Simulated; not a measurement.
# SiC(111) slab, H on both faces (150 atoms) in motion, part 2 of 2

Wanted: a short trajectory of SiC(111) slab, H on both faces (150 atoms) with its pair distributions.

Kohn-Sham DFT, PBE+D4, PAW (set soft_2), plane waves.

The cell: 50 Si, 50 C and 50 H. The Brillouin zone is sampled at Γ only, in a cell whose shortest periodic width is 13 Å.

So far. Step 3 (Dynamics started at 300 K): Over the second half of 54 fs the temperature averages 221 K with swings of 22 K r.m.s. The conserved energy stays within 0.049 meV/atom, peak to peak. From first frame to last H has the largest mean square displacement, 0.039 Å² at the end; the farthest move is 0.38 Å. The mean temperature of 221 K lies well off the 300 K of the input, so the thermostat hasn't yet brought the run to equilibrium. The run spans 0.05 ps, too short for its means to be equilibrium values.

## Step 4: Distances and neighbours late in the run

The g(r) is a mean over the second half; what follows it is taken at the last frame.

Bonds before and after, by the cutoffs listed below:

```csv
pair,bonds before,bonds after,mean before (Å),mean after (Å),spread before (Å),spread after (Å)
C-H,25,25,1.083,1.105,0.027,0.032
C-Si,175,175,1.888,1.881,0.028,0.036
H-Si,25,25,1.480,1.532,0.031,0.031
```

Mean of 15 frames; normalised to the volume that the atoms fill. Pair distribution functions g(r), in bins of 0.2 Å:

```csv
r (Å),total,C-C,C-H,C-Si,H-H,H-Si,Si-Si
1.00,0.48,0.00,2.17,0.00,0.00,0.00,0.00
1.20,0.70,0.00,3.12,0.00,0.00,0.00,0.00
1.40,0.32,0.00,0.00,0.00,0.00,1.44,0.00
1.60,0.33,0.00,0.00,0.00,0.00,1.47,0.00
1.80,2.08,0.00,0.00,9.32,0.00,0.00,0.00
2.00,0.80,0.00,0.00,3.60,0.00,0.00,0.00
2.20,0.01,0.00,0.00,0.00,0.00,0.02,0.00
2.40,0.49,0.00,0.01,0.00,0.00,2.20,0.00
2.60,0.35,0.00,0.52,0.00,0.12,0.99,0.00
2.80,0.56,0.01,1.96,0.00,1.08,0.00,0.02
3.00,2.38,8.70,0.25,0.00,3.61,0.01,8.55
3.20,1.73,3.76,2.06,0.00,2.88,0.47,3.84
3.40,0.89,0.00,1.43,0.28,0.59,1.99,0.00
3.60,1.73,0.00,0.03,6.88,0.03,0.83,0.00
3.80,0.20,0.00,0.08,0.39,0.00,0.44,0.00
4.00,0.51,0.00,1.48,0.00,0.00,0.80,0.00
4.20,0.32,0.53,0.71,0.00,0.00,0.21,0.49
4.40,0.59,1.53,0.10,0.00,0.00,1.00,1.58
4.60,0.36,0.01,0.00,0.82,0.00,0.78,0.00
4.80,0.93,0.00,0.36,3.54,0.01,0.27,0.00
5.00,0.58,0.00,1.42,0.00,0.27,1.03,0.00
5.20,0.82,1.56,1.21,0.00,0.84,0.56,1.43
5.40,1.50,3.96,0.93,0.04,1.21,1.15,4.07
5.60,0.81,0.00,0.49,1.92,0.40,1.05,0.02
5.80,0.39,0.00,0.92,0.51,0.34,0.15,0.00
6.00,0.44,0.17,0.77,0.00,1.44,0.30,0.19
6.20,0.99,1.89,0.61,0.01,1.06,1.43,1.87
6.40,0.98,0.00,0.61,2.39,0.34,1.22,0.00
```

Bonds by pair of elements; cutoffs follow the first minimum of g(r), held within bounds set by covalent radii, and pairs that aren't listed don't count as bonded (cutoffs were set anew for this text, so counts can differ from the run's own analysis):

```csv
pair A-B,cutoff (Å),bonds,mean length (Å),spread (Å),shortest (Å),B about A,A about B
C-H,1.34,25,1.10,0.032,1.06,0.5,0.5
C-Si,2.28,175,1.88,0.036,1.78,3.5,3.5
H-Si,1.78,25,1.53,0.031,1.48,0.5,0.5
```

How many atoms have how many bonded neighbours:

```csv
element,mean,1,4
C,4,0,50
H,1,50,0
Si,4,0,50
```

Bond angles, per cent of each kind in bins of 5°:

```csv
angle (°),Si-C-Si,C-Si-C,H-C-Si,C-Si-H
95–100,0.0,0.0,2.7,2.7
100–105,3.1,2.7,17.3,22.7
105–110,50.2,47.1,45.3,37.3
110–115,44.4,49.8,30.7,32.0
115–120,2.2,0.4,4.0,2.7
120–125,0.0,0.0,0.0,2.7
```

Bond angles (no mean is given where the spread exceeds 20°):

```csv
angle,count,mean (°),spread (°)
Si-C-Si,225,110,2.5
C-Si-C,225,110,2.3
H-C-Si,75,108,3.8
C-Si-H,75,108,4.7
```

For some of the pairs, g(r) has its first main peak near 3.08 Å (C-C), 1.11 Å (C-H), 1.88 Å (C-Si), 3.03 Å (H-H), 1.50 Å (H-Si) and 3.07 Å (Si-Si). Counting bonds as in the table, all C atoms have 4, all H atoms have 1 and all Si atoms have 4 bonded neighbours. The Si-C-Si angle averages 110° with a spread of 2°.

## Step 5: Single point at the last frame

The last frame is solved once more, with the analyses that the dynamics left out.

The input, input.yaml:

```yaml
crystal:
  lattice:
    - [15.41493, 0.0, 0.0]
    - [7.70746, 13.34972, 0.0]
    - [0.0, 0.0, 15.71656]
  atoms:
    - { symbol: Si, position: [0.12921, 0.13506, 0.43305] }
    - { symbol: C, position: [0.19644, 0.00048, 0.40418] }
    - { symbol: Si, position: [0.06658, 0.06924, 0.58811] }
    - { symbol: C, position: [0.1326, 0.13076, 0.54871] }
    - { symbol: Si, position: [0.1333, 0.33028, 0.42648] }
    - { symbol: C, position: [0.19586, 0.20016, 0.3898] }
    - { symbol: Si, position: [0.06824, 0.2639, 0.58705] }
    - { symbol: C, position: [0.12924, 0.33285, 0.54866] }
    - { symbol: Si, position: [0.13621, 0.53, 0.42554] }
    - { symbol: C, position: [0.2024, 0.39408, 0.39144] }
    - { symbol: Si, position: [0.06569, 0.46459, 0.58695] }
    - { symbol: C, position: [0.1352, 0.52936, 0.54415] }
    - { symbol: Si, position: [0.13432, 0.72964, 0.42755] }
    - { symbol: C, position: [0.19927, 0.60021, 0.38771] }
    - { symbol: Si, position: [0.06997, 0.66421, 0.57803] }
    - { symbol: C, position: [0.13535, 0.72779, 0.54312] }
    - { symbol: Si, position: [0.12952, 0.93343, 0.4315] }
    - { symbol: C, position: [0.20226, 0.79644, 0.39189] }
    - { symbol: Si, position: [0.0671, 0.8647, 0.58561] }
    - { symbol: C, position: [0.13622, 0.93097, 0.5535] }
    - { symbol: Si, position: [0.33033, 0.1311, 0.42681] }
    - { symbol: C, position: [0.39429, 0.00262, 0.39279] }
    - { symbol: Si, position: [0.26385, 0.06825, 0.58751] }
    - { symbol: C, position: [0.33294, 0.13252, 0.55227] }
    - { symbol: Si, position: [0.33502, 0.33118, 0.42562] }
    - { symbol: C, position: [0.39875, 0.19882, 0.388] }
    - { symbol: Si, position: [0.26565, 0.26613, 0.58511] }
    - { symbol: C, position: [0.33595, 0.33243, 0.54702] }
    - { symbol: Si, position: [0.33035, 0.53378, 0.43072] }
    - { symbol: C, position: [0.4005, 0.39954, 0.39131] }
    - { symbol: Si, position: [0.26798, 0.46169, 0.58752] }
    - { symbol: C, position: [0.33194, 0.5345, 0.5538] }
    [... 112 atom lines left out ...]
    - { symbol: H, position: [0.99441, 0.4026, 0.31691] }
    - { symbol: H, position: [0.85695, 0.48151, 0.68394] }
    - { symbol: H, position: [0.00982, 0.5846, 0.31301] }
    - { symbol: H, position: [0.87566, 0.66894, 0.67933] }
    - { symbol: H, position: [0.00854, 0.80057, 0.30593] }
    - { symbol: H, position: [0.87858, 0.84578, 0.67124] }
kpoints:
  mp_grid: { grid: [1, 1, 1] }
hamiltonian:
  xc: pbe
  dispersion: d4
scf:
  occupations: { method: fixed }
output:
  forces: true
  populations: intrinsic
  dos:
    method: { smearing: { sigma: 0.1 } }
    de: 0.1
    projected:
      site_lists:
        C: [C]
        H: [H]
        Si: [Si]
        hydrogen: [100, 101, 102, 103, 104, 105, 106, 107, 108, 109, 110, 111, 112, 113, 114, 115, 116, 117, 118, 119, 120, 121, 122, 123, 124, 125, 126, 127, 128, 129, 130, 131, 132, 133, 134, 135, 136, 137, 138, 139, 140, 141, 142, 143, 144, 145, 146, 147, 148, 149]
  eigenvalues: true
  write_density: true
  write_potential: true
  volumetric_format: npy
  elf: true
```

Launch:

```bash
$ dft run input.yaml --threads 4 --pin off --max-ram 8192MiB --backend cpu --events-out ev --progress --plain --runs-dir out
```

Numbers of over 12 decimals in the logs are rounded to 6 here.

The program printed:

```text
[...]
Crystal: 150 atoms, lattice volume = 3234.232 Å³
Basis set: ecut = 420 eV, 63161 PW (Γ), exchange–correlation on 216×216×216 points (8 copies of the dense FFT grid, shifted against one another)
Bands: 375, of which v1, the nominal top of the filled ones, is band 225 counted from 1 (224 counted from 0)
Symmetry: 1 space group operations
[...]
k-points: 1
[...]
SCF iter   1: F=—  HF=-45173.461912 eV  |F-HF|=—  |Δ(HF+E_count)|=         —  Δρ=3.28e-3  dr2=7.73e-1  ethr=1.77e-3  ⟨swp⟩=5.0  Hψ=1558  notcnv=0  defer=144
[...]
SCF iter   8: F=-45173.333429 eV  HF=-45173.333429 eV  |F-HF|=9.40e-9  |Δ(HF+E_count)|=   2.16e-7  Δρ=1.07e-6  dr2=5.82e-8  ethr=2.22e-11  ⟨swp⟩=40.0  Hψ=5400  notcnv=0
SCF 1 converged in 8 iterations: F = -45173.333429 eV  dr2 = 5.82e-8
[...]
WARN: The output density's exchange-correlation potential varies sharply where the density is thin. Do not read a vacuum level from v_tot or v_xc, or from such a field of the output density. On a cell that repeats whose density bears no net charge and no dipole along the vacuum's axis use v_es (v_loc + v_h of the components); [...]
SCF converged after 8 iterations
Free energy (F): -45173.333429 eV
[...]
Internal energy: -45173.333429 eV  (E = F + TS)
E sigma→0 (E₀):  -45173.333429 eV
Fermi energy:    -0.270375 eV
[...]
--- Forces (eV/Å), atoms counted from 1 ---
  atom   1  Si     0.33979342    -0.17348904    -0.90269394
  atom   2  C      0.21697452     0.12546324    -0.41879235
  atom   3  Si    -0.48423818    -1.19283421     0.86373755
  atom   4  C      0.67762259     1.29889462    -0.03121744
  atom   5  Si    -0.25748369     0.78912016     0.83533875
  atom   6  C      0.02571127    -0.86564341    -0.11080668
  atom   7  Si    -0.59588000     0.49329206     1.44589339
  atom   8  C      0.95977007    -0.58069620    -0.87938106
  atom   9  Si    -0.19587716    -0.48453879     0.02207427
  atom  10  C     -0.18704996     0.76768349     0.10126782
  atom  11  Si     0.88897951     0.51041666     0.42823064
  atom  12  C     -0.04485781     0.04559190     0.18511298
  atom  13  Si     0.48773435     0.75450784    -1.29914433
  atom  14  C     -0.13472934    -0.58655662     0.02655441
[...]
atom 149  H     -0.18991302    -0.17019723     1.60803664
  atom 150  H     -0.22925925     0.19817019     0.35421351
  max |Σ_I F_I| component: 9.00e-4 eV/Å
--- Band table (eV) ---
[...]
--- intrinsic populations: 150 sites ---
  site symbol       q [e]
     0     Si      2.8981
     1      C      5.0290
     2     Si      3.0993
[...]
149      H      1.1226
  spilling = -0.000000 (of n_electrons = 450.000000)
```

Elapsed: 60 s, on 4 threads of Arm Neoverse V1, shared host; peak memory 3.6 GiB; 3.9 min of CPU time.

The program notes that the exchange-correlation potential is rough where the density is thin.

Read from the output:

```yaml
free_energy: -45173.3334 eV
free_energy_per_atom: -301.1556 eV/atom
scf_cycles: 8
r_m_s_force_component: 0.6871 eV/Å
longest_force: 2.515 eV/Å
fermi_energy: -0.2704 eV
spacing_of_highest_filled_and_lowest_empty_level: 2.87 eV
```

Length of the force by element:

```csv
element,coordination,atoms,mean length of the force (eV/Å),spread,least,most
C,all,50,1.18,0.451,0.196,2.03
H,all,50,0.755,0.383,0.193,1.68
Si,all,50,1.29,0.520,0.444,2.52
```

Intrinsic-atomic-orbital charges by element:

```csv
element,coordination,atoms,mean charge (e),spread,least,most
C,all,50,-1.02,0.0286,-1.09,-0.969
H,all,50,0.038,0.153,-0.127,0.206
Si,all,50,0.981,0.0901,0.870,1.10
```

By region:

```csv
region,atoms,mean length of the force (eV/Å),net charge (e)
slab,100,1.24,-1.9
hydrogen,50,0.755,1.9
```

Density of states as counts of states in windows of 1 eV (from the Fermi level), total and the larger projections:

```csv
from (eV),to (eV),total,C p,Si p,H s,hydrogen,Si s,C s
-10,-8,0.0,0.0,0.0,0.0,0.0,0.0,0.0
-8,-7,39.7,17.9,6.3,3.5,3.5,10.3,1.3
-7,-6,34.3,16.1,3.6,3.0,3.0,9.3,2.1
-6,-5,18.8,8.9,3.5,2.4,2.4,1.6,2.1
-5,-4,55.2,27.1,14.0,7.7,7.7,3.4,2.4
-4,-3,56.5,27.9,17.3,7.1,7.1,2.2,1.3
-3,-2,54.8,33.2,15.0,3.2,3.2,1.4,1.4
-2,-1,70.2,38.6,16.5,13.2,13.2,0.3,0.6
-1,0,19.6,15.8,3.1,0.2,0.2,0.0,0.0
0,1,0.9,0.8,0.1,0.0,0.0,0.0,0.0
1,2,0.0,0.0,0.0,0.0,0.0,0.0,0.0
2,3,8.4,0.4,4.2,0.4,0.4,0.3,1.9
3,4,10.0,1.0,3.5,1.1,1.1,0.2,1.5
4,5,45.8,5.0,14.1,5.3,5.3,2.2,4.8
```

With fixed occupations the program's Fermi level is the highest filled level; weight inside the gap is the broadening of levels at its edges.

Between -15 and -10 eV lie 100 more states.

The levels nearest the highest filled one (over half full), pooled over k-points and spins:

```csv
level less the highest filled one (eV),occupation
-0.572,2
-0.536,2
-0.528,2
-0.415,2
-0.0784,2
0,2
2.87,0
2.91,0
2.92,0
3.00,0
3.04,0
3.06,0
```

Planar average of the electrostatic potential energy along the normal, with the Fermi level as zero, after a running mean with a triangular window 4 Å wide at its base:

```csv
height (Å),potential energy (eV)
0.0,5.18
0.4,5.09
0.9,5.00
1.3,4.91
1.7,4.82
2.2,4.73
2.6,4.62
3.1,4.44
3.5,4.13
4.1,3.32
4.5,1.93
4.9,-0.22
5.4,-2.78
5.8,-5.32
6.3,-7.10
6.7,-7.69
7.1,-7.52
7.6,-7.21
8.0,-7.20
8.4,-7.54
8.9,-7.64
9.3,-6.78
9.8,-4.78
10.2,-2.04
10.6,0.71
11.1,2.97
11.5,4.43
12.1,5.31
12.5,5.58
13.0,5.68
13.4,5.64
13.8,5.57
14.3,5.48
14.7,5.39
15.1,5.30
15.6,5.21
```

Electrostatic potential energy in the ca plane at fractional y = 0.000, with atoms of C and H within 0.2 Å of it. With pseudopotentials it is smooth inside the atoms' cores, unlike the true potential.

Ten even steps from '0' (-24 eV) to '9' (6 eV), each cell a mean:
```
99999999999998862126899988889999999999999999
99999999999999988766788765678999999999999999
99999999999999988655788754578999999999999999
99999999999998875457888887789999999999999999
99999999999983110006899998889999999999999999
99999999999986552237889888789999999999999999
99999999999999987655788765568899999999999999
99999999999999987655688765568899999999999999
99999999999987563247889888889999999999999999
99999999999984110005899988889999999999999999
99999999999998874347888887778999999999999999
99999999999999988644678754468999999999999999
99999999999999988655678765568999999999999999
99999999999988663226889888888999999999999999
99999999999984010004889998889999999999999999
99999999999998775446788887788999999999999999
99999999999999998753467765568999999999999999
99999999999999988765678876678999999999999999
99999999999998443103789988889999999999999999
99999999999997221002789988889999999999999999
99999999999999887656788876678999999999999999
99999999999999988654578765568999999999999999
99999999999987676556788887778999999999999999
99999999999982010005899998889999999999999999
```
Columns run along c (15.7 Å; values clipped at the 3rd and 97th percentile), rows up along a (15.4 Å). Atoms in or near the plane, at fractional coordinates: C at (0.40, 0.20), C at (0.39, 0.39), C at (0.39, 0.60), C at (0.39, 0.80), C at (0.39, 0.00), H at (0.34, 0.20), H at (0.32, 0.39), H at (0.32, 0.60), H at (0.32, 0.80), H at (0.32, 0.02).

Valence density in the ca plane at fractional y = 0.000, with atoms of C and H within 0.2 Å of it. It is the smooth field of the valence electrons, not physical close to the nuclei.

Values in e/Å³, 13 rows by 16 columns, each cell a mean:
```
0.0 0.0 0.0 0.0 0.0 0.4 0.9 0.2 0.2 0.2 0.1 0.0 0.0 0.0 0.0 0.0
0.0 0.0 0.0 0.0 0.0 0.2 0.4 0.2 0.4 0.5 0.1 0.0 0.0 0.0 0.0 0.0
0.0 0.0 0.0 0.0 0.2 1.2 1.5 0.2 0.1 0.1 0.0 0.0 0.0 0.0 0.0 0.0
0.0 0.0 0.0 0.0 0.0 0.2 0.5 0.2 0.4 0.4 0.2 0.1 0.0 0.0 0.0 0.0
0.0 0.0 0.0 0.0 0.1 0.6 0.9 0.3 0.2 0.2 0.1 0.0 0.0 0.0 0.0 0.0
0.0 0.0 0.0 0.0 0.1 0.8 1.2 0.3 0.2 0.2 0.1 0.0 0.0 0.0 0.0 0.0
0.0 0.0 0.0 0.0 0.0 0.1 0.4 0.3 0.5 0.6 0.2 0.0 0.0 0.0 0.0 0.0
0.0 0.0 0.0 0.0 0.1 1.0 1.4 0.3 0.1 0.1 0.0 0.0 0.0 0.0 0.0 0.0
0.0 0.0 0.0 0.0 0.0 0.4 0.8 0.3 0.3 0.4 0.1 0.0 0.0 0.0 0.0 0.0
0.0 0.0 0.0 0.0 0.0 0.2 0.6 0.3 0.3 0.4 0.1 0.0 0.0 0.0 0.0 0.0
0.0 0.0 0.0 0.0 0.1 1.0 1.6 0.5 0.1 0.1 0.1 0.0 0.0 0.0 0.0 0.0
0.0 0.0 0.0 0.0 0.0 0.1 0.4 0.3 0.4 0.5 0.2 0.0 0.0 0.0 0.0 0.0
0.0 0.0 0.0 0.0 0.2 1.0 1.2 0.3 0.1 0.2 0.1 0.0 0.0 0.0 0.0 0.0
```
Columns run along c (15.7 Å), rows up along a (15.4 Å). Atoms in or near the plane, at fractional coordinates: C at (0.40, 0.20), C at (0.39, 0.39), C at (0.39, 0.60), C at (0.39, 0.80), C at (0.39, 0.00), H at (0.34, 0.20), H at (0.32, 0.39), H at (0.32, 0.60), H at (0.32, 0.80), H at (0.32, 0.02).

Mean intrinsic-atomic-orbital charges: C -1.02, H +0.04, Si +0.98 e. By these charges the region 'hydrogen' has given 1.9 e to 'slab'; where the regions aren't neutral units, this includes their ionic charge. The largest share in the top eV of filled states is C p (83 % of the projected weight), and in the lowest eV of empty states Si p (55 % of the projected weight). The potential slopes across the vacuum by 0.21 eV/Å: the slab bears a dipole, and with periodic images along the normal there is no flat vacuum level to read.

The surroundings of Si99, which bears the longest force, nearest first, numbered as they follow in the input and with coordinates relative to it.

```csv
atom,x,y,z,distance (Å),bonds,intrinsic-atomic-orbital charge (e),Fx,Fy,Fz (eV/Å)
Si99,0.00,0.00,0.00,0.00,4,0.91,0.93,2.08,1.06
H150,0.07,-0.17,1.47,1.49,1,-0.12,-0.23,0.20,0.35
C96,0.09,-1.66,-0.63,1.78,4,-1.08,0.19,-1.55,-0.67
C80,-1.50,0.99,-0.53,1.87,4,-1.04,0.09,-0.06,-0.57
C100,1.57,0.98,-0.46,1.91,4,-1.01,0.05,-0.37,-1.63
Si95,-1.42,-2.50,0.07,2.87,4,0.90,-0.41,-0.48,0.53
Si93,0.08,-1.70,-2.50,3.02,4,1.07,-0.47,-0.54,-0.55
Si77,-1.53,0.99,-2.42,3.03,4,1.07,0.57,-0.10,0.18
```

The column of bonds counts only the pairs C-H within 1.34 Å, C-Si within 2.28 Å, H-Si within 1.78 Å; other neighbours, such as metal atoms beside each other in a compound, aren't counted, and periodic images can show an atom twice.

## Step 6: What came out

```json
{
  "mean temperature, second half": "220.8 K",
  "temperature swing, second half": "21.54 K",
  "slope of the conserved energy against time, by least squares": "0.0853 meV/atom/ps",
  "free energy per atom": "-301.1556 eV/atom",
  "r.m.s. force component": "0.6871 eV/Å",
  "gap (highest filled to lowest empty level)": "2.87 eV",
  "wall time of the 3 DFT runs": "27 min"
}
```

Over the second half of 54 fs the temperature averages 221 K with swings of 22 K r.m.s. The conserved energy stays within 0.049 meV/atom, peak to peak. The mean temperature of 221 K lies well off the 300 K of the input, so the thermostat hasn't yet brought the run to equilibrium. The run spans 0.05 ps, too short for its means to be equilibrium values. Counting bonds as in the table, all C atoms have 4, all H atoms have 1 and all Si atoms have 4 bonded neighbours. The highest filled and lowest empty levels differ by 2.87 eV at Γ alone; the mesh holds the band edges only if they fold onto it, so the gap at this level can be narrower or closed, and states at the surface or the caps may set it.

What to keep in mind: The slab bears a dipole and has periodic images along its normal, so a spurious field crosses the vacuum.

[Logs are printed without paths, hosts, clocks, repeated set-up lines and the standing remarks that a program may print on its own settings, such as how far it seeks lower states.]

[Hosts, paths, dates, database ids (printed as entryN), source tags and the programs' standing remarks are cut or masked in the printed files.]
